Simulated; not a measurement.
# Pd(111) / 4.0 Å vacuum / Ag(111) under bias

Wanted: I(V), the biased transmission and the potential profile of Pd(111) / 4.0 Å vacuum / Ag(111).

Program: an electronic-structure code. Level of theory: plane-wave DFT, PBE, PAW files; density and current solved under bias between two reservoirs (Landauer), atoms on ideal sites; PAW set soft_1. Results are calculated unless marked as measured.

**1. Starting point**

The cell holds 21 atoms: 11 Pd and 10 Ag. Cell: a = 2.751 Å, b = 2.751 Å, c = 63.889 Å, α = 90.0°, β = 90.0°, γ = 120.0°. It derives from Pd and Ag. Regions: left lead, 11 atoms (11 Pd); right lead, 10 atoms (10 Ag). Vacuum lies along c.

**2. The bias sweep**

The density is solved on a 8×8 mesh with one point along the slab's normal, since vacuum closes the cell; the transmission takes a finer 18×18 mesh, because tunnelling weighs small parts of the zone. The current is taken at 300 K, and the energy step of 0.036 eV resolves that Fermi function; the density is filled with the wider smearing of 0.1 eV, which the coarser mesh needs. The outer part of each lead acts as a reservoir. Both signs of the bias are run because the two electrodes differ.

input.yaml reads:

```yaml
crystal:
  lattice:
    - [2.7505039575, 0.0, 0.0]
    - [-1.3752519787, 2.3820063004, 0.0]
    - [0.0, 0.0, 63.8885211076]
  atoms:
    - { symbol: Pd, position: [0.0, 0.0, 0.1095658481] }
    - { symbol: Pd, position: [0.3333333333, 0.6666666667, 0.1447173438] }
    - { symbol: Pd, position: [0.6666666667, 0.3333333333, 0.1798688396] }
    - { symbol: Pd, position: [0.0, 0.0, 0.2150203353] }
    - { symbol: Pd, position: [0.3333333333, 0.6666666667, 0.250171831] }
    - { symbol: Pd, position: [0.6666666667, 0.3333333333, 0.2853233268] }
    - { symbol: Pd, position: [0.0, 0.0, 0.3204748225] }
    - { symbol: Pd, position: [0.3333333333, 0.6666666667, 0.3556263182] }
    - { symbol: Pd, position: [0.6666666667, 0.3333333333, 0.390777814] }
    - { symbol: Pd, position: [0.0, 0.0, 0.4259293097] }
    - { symbol: Pd, position: [0.3333333333, 0.6666666667, 0.4610808054] }
    - { symbol: Ag, position: [0.0, 0.0, 0.5236898615] }
    - { symbol: Ag, position: [0.3333333333, 0.6666666667, 0.5644392271] }
    - { symbol: Ag, position: [0.6666666667, 0.3333333333, 0.6051885927] }
    - { symbol: Ag, position: [0.0, 0.0, 0.6459379583] }
    - { symbol: Ag, position: [0.3333333333, 0.6666666667, 0.6866873239] }
    - { symbol: Ag, position: [0.6666666667, 0.3333333333, 0.7274366895] }
    - { symbol: Ag, position: [0.0, 0.0, 0.7681860551] }
    - { symbol: Ag, position: [0.3333333333, 0.6666666667, 0.8089354207] }
    - { symbol: Ag, position: [0.6666666667, 0.3333333333, 0.8496847863] }
    - { symbol: Ag, position: [0.0, 0.0, 0.8904341519] }
kpoints:
  mp_grid: { grid: [8, 8, 1] }
hamiltonian:
  xc: pbe
  pseudopotentials: { kind: paw, paw: { folder: soft_1 } }
scf:
  occupations: { method: fermi_dirac, width: 0.1 }
  max_iter: 80
output:
  current_voltage:
    leads: [[4, 5], [15, 16]]
    bias: [0.5, -0.5, 1.0, -1.0]
    kmesh: [18, 18]
    de: 0.036
    electrode_ends: [10, 11]
  write_potential: true
  write_density: true
  volumetric_format: npy
  elf: true
```

On the command line:

```
dft run input.yaml --threads 4 --pin off --max-ram 15360MiB --backend cpu --events-out ev --progress --plain --runs-dir out
```

Numbers of over 12 decimals in the logs are rounded to 6 here.

What it wrote:

```text
Engine: dft, x86_64-unknown-linux-gnu
Pseudopotentials: kind: paw
Pseudopotential: Pd, paw, valence charge 18, recommended cutoff 420 eV (normal), soft_1/Pd.paw
Pseudopotential: Ag, paw, valence charge 19, recommended cutoff 420 eV (normal), soft_1/Ag.paw
Functional definition: PBE
  parameter kappa = 0.804
  parameter beta = 0.066725
  exchange = pbe_x(kappa = kappa, mu = beta*pi^2/3)
  correlation = pbe_c(beta = beta)
Crystal: 21 atoms, lattice volume = 418.580 Å³
Basis set: ecut = 420 eV, 8199 PW (Γ)
Bands: 233, of which v1, the nominal top of the filled ones, is band 194 counted from 1 (193 counted from 0)
Symmetry: 6 space group operations
Space group: P3m1 (ITA 156), of the structure as read, at distance tolerance 7.5e-5 Å
k-points: 10 of 64 (time reversal used)
Non-local potential: Pd, projectors of the file, l = 0: 2, l = 1: 2, l = 2: 2, l = 3: 1
Non-local potential: Ag, projectors of the file, l = 0: 3, l = 1: 2, l = 2: 2, l = 3: 1
PAW form: soft (Blöchl's): semilocal exchange-correlation on the pseudo side does not see the compensation charge
PAW one-centre angular grid: Pd, 590 points (default); XC on 64 Gauss nodes
PAW one-centre angular grid: Ag, 590 points (default); XC on 64 Gauss nodes
Initial wavefunctions: pseudopotential atomic-orbital guess
Functional: x = pbe(κ = 0.804, μ = 0.219515), c = pbe(β = 0.066725)
SCF iter   1: F=—  HF=-152624.128566 eV  |F-HF|=—  |Δ(HF+E_count)|=         —  Δρ=1.41e-1  dr2=3.43e3  ethr=3.10e-3  ⟨swp⟩=5.7  Hψ=8156  notcnv=0  defer=93
preconditioner: auto → LDOS  [metal: Δε(μ)=0.007 eV  Ē_g=8.935 eV  σ=0.100 eV  W_gap=0.02  n_scr=120 (ndim 8)  ℏωp=26.9 eV  f_vac=0.196  D(μ)=24.02/eV (n_scr^D=286)  β→1.0]
SCF iter   2: F=—  HF=-152624.430349 eV  |F-HF|=—  |Δ(HF+E_count)|=   3.02e-1  Δρ=1.42e-1  dr2=2.88e2  ethr=3.10e-3  ⟨swp⟩=3.0  Hψ=5711  notcnv=0  defer=177
SCF iter   3: F=—  HF=-152605.797908 eV  |F-HF|=—  |Δ(HF+E_count)|=    1.86e1  Δρ=1.40e-2  dr2=1.27e2  ethr=3.10e-3  ⟨swp⟩=2.2  Hψ=4726  notcnv=0  defer=245
SCF iter   4: F=—  HF=-152605.582540 eV  |F-HF|=—  |Δ(HF+E_count)|=   2.15e-1  Δρ=5.79e-3  dr2=1.09e1  ethr=3.10e-3  ⟨swp⟩=2.1  Hψ=2375  notcnv=0  defer=233
SCF iter   5: F=—  HF=-152605.584441 eV  |F-HF|=—  |Δ(HF+E_count)|=   1.90e-3  Δρ=1.71e-3  dr2=4.02e-1  ethr=2.82e-3  ⟨swp⟩=1.6  Hψ=2538  notcnv=0  defer=218
SCF iter   6: F=—  HF=-152605.573608 eV  |F-HF|=—  |Δ(HF+E_count)|=   1.08e-2  Δρ=9.94e-4  dr2=4.35e-2  ethr=1.04e-4  ⟨swp⟩=2.0  Hψ=2761  notcnv=0  defer=218
SCF iter   7: F=—  HF=-152605.572665 eV  |F-HF|=—  |Δ(HF+E_count)|=   9.43e-4  Δρ=4.26e-4  dr2=5.89e-2  ethr=1.12e-5  ⟨swp⟩=2.0  Hψ=2863  notcnv=0  defer=218
SCF iter   8: F=—  HF=-152605.572592 eV  |F-HF|=—  |Δ(HF+E_count)|=   7.26e-5  Δρ=1.48e-4  dr2=4.27e-4  ethr=1.12e-5  ⟨swp⟩=1.1  Hψ=2113  notcnv=0  defer=218
SCF iter   9: F=—  HF=-152605.572591 eV  |F-HF|=—  |Δ(HF+E_count)|=   1.10e-6  Δρ=7.47e-5  dr2=9.05e-4  ethr=1.10e-7  ⟨swp⟩=2.0  Hψ=3223  notcnv=0  defer=218
SCF iter  10: F=—  HF=-152605.572584 eV  |F-HF|=—  |Δ(HF+E_count)|=   7.21e-6  Δρ=3.56e-5  dr2=4.63e-5  ethr=1.10e-7  ⟨swp⟩=1.0  Hψ=2112  notcnv=0  defer=218
SCF iter  11: F=—  HF=-152605.573157 eV  |F-HF|=—  |Δ(HF+E_count)|=   5.73e-4  Δρ=1.56e-5  dr2=1.47e-5  ethr=1.19e-8  ⟨swp⟩=1.3  Hψ=2596  notcnv=0  defer=218
SCF iter  12: F=—  HF=-152605.573157 eV  |F-HF|=—  |Δ(HF+E_count)|=   1.18e-7  Δρ=4.73e-6  dr2=4.28e-7  ethr=3.78e-9  ⟨swp⟩=1.3  Hψ=2215  notcnv=0  defer=218
SCF iter  13: F=-152605.573157 eV  HF=-152605.573157 eV  |F-HF|=3.36e-8  |Δ(HF+E_count)|=   1.09e-8  Δρ=1.62e-6  dr2=3.57e-8  ethr=2.58e-11  ⟨swp⟩=12.5  Hψ=9159  notcnv=0
SCF 1 converged in 13 iterations: F = -152605.573157 eV  dr2 = 3.57e-8
  greatest PAW one-centre occupation: 1.001 electrons in one spin orbital (limit 2), on the Ag atom at site 14 (counted from 0), in its partial waves of l = 0
bias +0 V, iteration  1: dr2 1.12e-1 eV, mean Fermi level 13.7271 eV
bias +0 V, iteration  2: dr2 4.39e-3 eV, mean Fermi level 13.7240 eV
bias +0 V, iteration  3: dr2 2.36e-3 eV, mean Fermi level 13.7280 eV
bias +0 V, iteration  4: dr2 1.97e-4 eV, mean Fermi level 13.7270 eV
bias +0 V, iteration  5: dr2 4.67e-5 eV, mean Fermi level 13.7275 eV
bias +0 V, iteration  6: dr2 4.79e-6 eV, mean Fermi level 13.7276 eV
bias +0 V, iteration  7: dr2 1.17e-6 eV, mean Fermi level 13.7276 eV
bias +0 V, iteration  8: dr2 2.42e-7 eV, mean Fermi level 13.7276 eV
bias +0 V, iteration  9: dr2 1.61e-8 eV, mean Fermi level 13.7276 eV
bias +0.5 V, iteration  1: dr2 1.59e2 eV, mean Fermi level 13.5490 eV
bias +0.5 V, iteration  2: dr2 7.58e1 eV, mean Fermi level 13.6333 eV
bias +0.5 V, iteration  3: dr2 8.10e0 eV, mean Fermi level 13.7443 eV
bias +0.5 V, iteration  4: dr2 3.14e-1 eV, mean Fermi level 13.7278 eV
bias +0.5 V, iteration  5: dr2 1.89e-2 eV, mean Fermi level 13.7213 eV
bias +0.5 V, iteration  6: dr2 3.29e-4 eV, mean Fermi level 13.7222 eV
bias +0.5 V, iteration  7: dr2 1.03e-4 eV, mean Fermi level 13.7217 eV
bias +0.5 V, iteration  8: dr2 9.00e-6 eV, mean Fermi level 13.7219 eV
bias +0.5 V, iteration  9: dr2 4.23e-6 eV, mean Fermi level 13.7218 eV
bias +0.5 V, iteration 10: dr2 2.43e-6 eV, mean Fermi level 13.7218 eV
bias +0.5 V, iteration 11: dr2 1.16e-7 eV, mean Fermi level 13.7218 eV
bias +0.5 V, iteration 12: dr2 7.50e-9 eV, mean Fermi level 13.7218 eV
bias -0.5 V, iteration  1: dr2 2.69e-1 eV, mean Fermi level 13.7330 eV
bias -0.5 V, iteration  2: dr2 1.91e-1 eV, mean Fermi level 13.7297 eV
bias -0.5 V, iteration  3: dr2 3.81e-3 eV, mean Fermi level 13.7302 eV
[...]
bias -1 V, iteration  7: dr2 7.94e-4 eV, mean Fermi level 13.7322 eV
bias -1 V, iteration  8: dr2 2.42e-5 eV, mean Fermi level 13.7321 eV
bias -1 V, iteration  9: dr2 3.90e-5 eV, mean Fermi level 13.7318 eV
bias -1 V, iteration 10: dr2 2.09e-5 eV, mean Fermi level 13.7319 eV
bias -1 V, iteration 11: dr2 2.38e-6 eV, mean Fermi level 13.7320 eV
bias -1 V, iteration 12: dr2 4.16e-7 eV, mean Fermi level 13.7320 eV
bias -1 V, iteration 13: dr2 1.16e-7 eV, mean Fermi level 13.7320 eV
bias -1 V, iteration 14: dr2 3.38e-8 eV, mean Fermi level 13.7320 eV
transmission: 117 of 1147 steps passed
transmission: 233 of 1147 steps passed
[...]
transmission: 1184 of 1184 steps passed
WARN: The output density's exchange-correlation potential varies sharply where the density is thin. Do not read a vacuum level from v_tot or v_xc, or from such a field of the output density. On a cell that repeats whose density bears no net charge and no dipole along the vacuum's axis use v_es (v_loc + v_h of the components); under efield.dipole_correction with no amplitude use v_es + v_field, which holds any externa [...]
SCF converged after 13 iterations
Free energy (F): -152605.573157 eV
Harris-Foulkes:  -152605.573157 eV  (|F-HF|=3.36e-8)
Internal energy: -152604.733343 eV  (E = F + TS)
E sigma→0 (E₀):  -152605.153250 eV
Entropy (-TS):   -0.839814 eV (-39.991 meV/atom)
Fermi energy:    13.723266 eV
--- Per-component energies (eV) ---
  E_band       = -5771.469259
  E_kinetic    = 9619.971068
  E_local      = -699948.838870  (includes V_loc(G=0)·N_el)
  E_nonlocal   = 4396.115514
  E_hartree    = 346900.766549
  E_xc         = -3116.040487
  E_vxc        = -3942.558734  (∫ρ·V_xc dr)
  E_paw        = -81475.318730  (= ΣΔE_a)
  E_vpaw       = -9697.747016  (= ΣTr[D̂ρ^β])
  E_aug_tail   = 0.006425  (compensation charges beyond the density's cutoff)
  E_ewald      = 271018.605188
  E_smearing   = -0.839814  (= −TS)
  E_closure    = -0.000000  (closes the sum)
  Σ components = -152605.573157   (vs F -152605.573157, Δ=0.00e0)
--- Band table (eV; the first three rows and the last of 10) ---
  k-point 0: bands = [... 190 lower, 12.4624, 12.4624, 12.5738, 12.5738, 12.6280, 12.7512, 12.7512, 12.8547, ... 35 higher]
  k-point 1: bands = [... 190 lower, 12.3817, 12.3884, 12.5174, 12.5309, 12.6429, 12.6461, 12.7848, 12.7910, ... 35 higher]
  k-point 2: bands = [... 190 lower, 12.6034, 12.6738, 12.7152, 12.8303, 12.9260, 12.9276, 13.0512, 13.1978, ... 35 higher]
  k-point 9: bands = [... 190 lower, 16.5837, 16.6429, 16.7525, 16.9102, 17.1186, 17.3695, 17.6221, 17.8541, ... 35 higher]
--- Current–voltage curve ---
  leads      : [4, 5] from 7.00 to 29.46 and [15, 16] from 33.46 to 56.89 Å, reservoirs outside 21.29 and 41.98
  electrodes : end at 29.46 and 33.46 Å
  density    : 258 bands, filled at a thermal energy of 1.000e-1 eV; current at 300 K
  bias (V)   current (A)   every other point   every other energy   edges, levels   drop (V)   electrons moved   misfit (meV)   iterations
        +0      0.0000e0            0.0000e0             0.0000e0        0.0000e0     +0.000            0.00e0           68.4   9
      +0.5     7.8754e-6           8.0430e-6            7.8723e-6       1.7502e-8     +0.449           4.94e-3           66.2   12
      -0.5    -6.2770e-6          -6.1389e-6           -6.2768e-6      7.6956e-10     -0.461          -6.51e-3           68.3   10
        +1     1.5668e-5           1.6460e-5            1.5672e-5       2.6501e-8     +0.904           1.03e-2           61.2   11
        -1    -1.3919e-5          -1.3552e-5           -1.3919e-5      6.1826e-10     -0.918          -1.42e-2           67.0   14
  At 0 V the conductance is 1.4460e-5 S, 2.2071e14 S/m².
```

It took 6.5 min on 4 threads of AMD EPYC 9R14 (Zen 4), shared host; peak memory 3 GiB; 23 min of CPU time.

This step gave:

```yaml
free_energy: -152605.5732 eV
energy_at_zero_smearing: -152605.1532 eV
fermi_energy: 13.72 eV
conductance_at_0_v: 2.21e14 S/m²
conductance_at_0_v_per_cell: 0.1866 G₀
current_at_0p5_v: 7.88e-6 A
voltage_drop_at_0p5_v: 0.4491 V
current_at_minus_0p5_v: -6.28e-6 A
voltage_drop_at_minus_0p5_v: -0.4609 V
current_at_1_v: 1.57e-5 A
voltage_drop_at_1_v: 0.9042 V
current_at_minus_1_v: -1.39e-5 A
voltage_drop_at_minus_1_v: -0.9183 V
cell_area: 6.552 Å²
i_v_at_the_lowest_positive_bias_per_cell: 0.2033 G₀
```

Cell area 6.552 Å². Current through one cell, I against bias:

| bias (V) | current through one cell, I (μA) |
| --- | --- |
| -1.000 | -13.9 |
| -0.500 | -6.28 |
| 0.000 | 0 |
| 0.500 | 7.88 |
| 1.000 | 15.7 |

Curves for up to five of the biases; the window between the two Fermi levels is ±V/2. Transmission per spin, zone mean against energy, zero at the mean Fermi level; read off at these points:

| energy (eV) | 0 V | 0.5 V | -0.5 V | 1 V | -1 V |
| --- | --- | --- | --- | --- | --- |
| -0.792 | - | - | - | 0.214 | 0.214 |
| -0.684 | - | - | - | 0.202 | 0.220 |
| -0.576 | - | - | - | 0.224 | 0.191 |
| -0.468 | - | 0.206 | 0.223 | 0.207 | 0.180 |
| -0.324 | - | 0.203 | 0.192 | 0.232 | 0.174 |
| -0.216 | 0.216 | 0.221 | 0.169 | 0.195 | 0.167 |
| -0.108 | 0.189 | 0.226 | 0.159 | 0.195 | 0.167 |
| -0.072 | 0.196 | 0.223 | 0.158 | 0.200 | 0.168 |
| 0.000 | 0.191 | 0.207 | 0.156 | 0.211 | 0.171 |
| 0.108 | 0.164 | 0.186 | 0.161 | 0.215 | 0.179 |
| 0.216 | 0.142 | 0.175 | 0.164 | 0.208 | 0.187 |
| 0.324 | - | 0.141 | 0.180 | 0.185 | 0.194 |
| 0.468 | - | 0.135 | 0.171 | 0.173 | 0.202 |
| 0.576 | - | - | - | 0.134 | 0.201 |
| 0.684 | - | - | - | 0.109 | 0.188 |
| 0.792 | - | - | - | 0.106 | 0.194 |

Table of open channels of the leads at 0 V, zone mean by energy, zero at the Fermi level:

| energy (eV) | channels left | channels right |
| --- | --- | --- |
| -0.288 | 1.98 | 0.611 |
| -0.252 | 2.13 | 0.611 |
| -0.216 | 2.02 | 0.611 |
| -0.180 | 1.94 | 0.620 |
| -0.144 | 1.83 | 0.657 |
| -0.108 | 1.74 | 0.694 |
| -0.072 | 1.59 | 0.769 |
| -0.036 | 1.43 | 0.769 |
| 0.000 | 1.30 | 0.769 |
| 0.036 | 1.02 | 0.769 |
| 0.072 | 1.04 | 0.769 |
| 0.108 | 0.910 | 0.769 |
| 0.144 | 0.910 | 0.769 |
| 0.180 | 0.781 | 0.731 |
| 0.216 | 0.651 | 0.731 |
| 0.252 | 0.531 | 0.731 |
| 0.288 | 0.485 | 0.731 |

The Hartree potential energy less that at 0 V, planar mean by z:

| z (Å) | 0.5 V (eV) | -0.5 V (eV) | 1 V (eV) | -1 V (eV) |
| --- | --- | --- | --- | --- |
| 0.0 | -0.0127 | 0.00323 | -0.0191 | 0.0101 |
| 2.5 | 0.105 | -0.111 | 0.216 | -0.217 |
| 5.0 | 0.218 | -0.220 | 0.441 | -0.436 |
| 7.5 | 0.243 | -0.247 | 0.489 | -0.494 |
| 10.0 | 0.243 | -0.245 | 0.489 | -0.491 |
| 12.5 | 0.238 | -0.240 | 0.478 | -0.481 |
| 15.0 | 0.232 | -0.235 | 0.466 | -0.470 |
| 17.5 | 0.228 | -0.234 | 0.456 | -0.467 |
| 20.0 | 0.226 | -0.233 | 0.453 | -0.470 |
| 22.5 | 0.234 | -0.237 | 0.469 | -0.479 |
| 25.0 | 0.233 | -0.238 | 0.469 | -0.482 |
| 27.5 | 0.230 | -0.233 | 0.459 | -0.473 |
| 30.0 | 0.208 | -0.217 | 0.409 | -0.444 |
| 32.5 | -0.0772 | 0.121 | -0.170 | 0.274 |
| 35.0 | -0.153 | 0.185 | -0.310 | 0.391 |
| 37.5 | -0.212 | 0.222 | -0.428 | 0.445 |
| 40.0 | -0.214 | 0.222 | -0.437 | 0.439 |
| 42.5 | -0.213 | 0.220 | -0.433 | 0.435 |
| 45.0 | -0.224 | 0.230 | -0.449 | 0.454 |
| 47.5 | -0.231 | 0.234 | -0.461 | 0.463 |
| 50.0 | -0.240 | 0.239 | -0.478 | 0.474 |
| 52.5 | -0.250 | 0.247 | -0.498 | 0.492 |
| 55.0 | -0.253 | 0.252 | -0.507 | 0.502 |
| 57.5 | -0.254 | 0.250 | -0.509 | 0.500 |
| 60.0 | -0.195 | 0.180 | -0.382 | 0.362 |
| 62.5 | -0.0782 | 0.0667 | -0.149 | 0.136 |

Valence density in the ca plane at fractional y = 0.000, with atoms of Pd and Ag within 0.2 Å of it. It is the smooth field of the valence electrons, not physical close to the nuclei.

Ten steps, logarithmic in the rise over the least value, from '0' (0 e/Å³) to '9' (19 e/Å³), each cell a mean:
```
11111112479863111110000013799741111110001111
11122211357642122211000002477521112221001222
21234321123321123321000001233211123431112343
21235421112111134431000000111110124532112454
21234421122211134431000000122211124432112343
11123221245532123321000001355421112321111232
11112111368863111110000003688631111111001111
10111112489974111110000014799841111110000111
```
Columns run along c (16.0 Å, from fractional 0.37 to 0.62 of the cell), rows up along a (2.8 Å). Atoms in or near the plane, at fractional coordinates: Pd at (0.43, 0.00), Ag at (0.52, 0.00).

ELF in the ca plane at fractional y = 0.000, with atoms of Pd and Ag within 0.2 Å of it. It is the smooth field of the valence electrons, not physical close to the nuclei.

Values, 5 rows by 16 columns, each cell a mean:
```
0.17 0.19 0.20 0.36 0.36 0.20 0.20 0.12 0.09 0.38 0.54 0.20 0.18 0.17 0.17 0.19
0.20 0.30 0.22 0.27 0.26 0.23 0.30 0.13 0.08 0.22 0.27 0.16 0.26 0.21 0.18 0.28
0.21 0.36 0.25 0.20 0.19 0.27 0.36 0.14 0.08 0.17 0.18 0.16 0.32 0.24 0.19 0.34
0.18 0.25 0.21 0.34 0.32 0.21 0.25 0.13 0.08 0.28 0.36 0.17 0.22 0.19 0.17 0.23
0.16 0.19 0.21 0.34 0.34 0.21 0.21 0.12 0.10 0.42 0.62 0.21 0.19 0.17 0.17 0.19
```
Columns run along c (16.0 Å, from fractional 0.37 to 0.62 of the cell), rows up along a (2.8 Å). Atoms in or near the plane, at fractional coordinates: Pd at (0.43, 0.00), Ag at (0.52, 0.00).

Electrostatic potential energy in the ca plane at fractional y = 0.000, with atoms of Pd and Ag within 0.2 Å of it. With pseudopotentials it is smooth inside the atoms' cores, unlike the true potential.

Ten even steps from '0' (-28 eV) to '9' (18 eV), each cell a mean:
```
99999998500016999999999996345358998899999989
99988889730148988889999997433479988789998878
89875689876689975579999999766789975568998656
78853479998899873368999999988899864358987434
88864579987889974478999999877899974468997545
89987789852368987789999998633589987678998767
99998898610027998899999997333368998889999888
99999998400005999999999995367358999999999999
```
Columns run along c (16.0 Å, from fractional 0.37 to 0.62 of the cell; values clipped at the 3rd and 97th percentile), rows up along a (2.8 Å). Atoms in or near the plane, at fractional coordinates: Pd at (0.43, 0.00), Ag at (0.52, 0.00).

The biased cycles converged, and the potential of a lead differs from one period to the next by at most 68 meV, more than the few hundredths of an eV wanted.

By hand: at 1 V the transmission averages 0.202 per spin between −V/2 and V/2, so I ≈ G0 T V = 7.748×10⁻⁵ S × 0.202 × 1 V = 1.6e-5 A, against 1.6e-5 A from the program's sum.

**3. Slope of the curve**

This step: plane-wave DFT, PBE, PAW files; density and current solved under bias between two reservoirs (Landauer), differences of the sweep; PAW set soft_1.

The dI/dV by differences by bias:

| bias (V) | dI/dV by differences (G0 a cell) |
| --- | --- |
| -0.750 | 0.197 |
| -0.250 | 0.162 |
| 0.250 | 0.203 |
| 0.750 | 0.201 |

Rectification, by row:

| \|V\| (V) | I(+V) / \|I(-V)\| |
| --- | --- |
| 0.5 | 1.255 |
| 1 | 1.126 |

**4. Summary of results**

```yaml
conductance_at_0_v: 2.2e14 S/m²
current_density_at_minus_1_v: -2.12e14 A/m²
current_density_at_minus_0p5_v: -9.58e13 A/m²
current_density_at_0p5_v: 1.20e14 A/m²
current_density_at_1_v: 2.39e14 A/m²
voltage_drop_at_1_v: 0.904 V
```

In words: The junction passes 2.4e14 A/m² at 1 V and has a conductance of 2.2e14 S/m² at 0 V. With 0.19 G0 per surface cell the junction lies between tunnelling and contact. 90.4 % of the bias falls between the cuts in the two leads at 1 V, the rest at the reservoirs. From 0.5 to 1 V in size, I/V changes by a factor of 0.99 on the positive branch (near linear) and 1.1 on the negative one (near linear). At ±1 V the current is 1.1 times larger when the lower lead has the higher Fermi level, and the half mesh gives the same sense (1.2). The leads' potential fails to repeat by up to 68 meV, more than the few hundredths of an eV wanted. On every other k-point the current differs by up to 5.1 % (at 1 V), a sign, though no proof, that the mesh serves. Ag(111) is compressed by 4.8 % in plane to fit Pd(111), at its own atomic volume.

[Logs are printed without paths, hosts, clocks, repeated set-up lines and the standing remarks that a program may print on its own settings, such as how far it seeks lower states.]

[Hosts, paths, dates, database ids (printed as entryN), source tags and the programs' standing remarks are cut or masked in the printed files.]
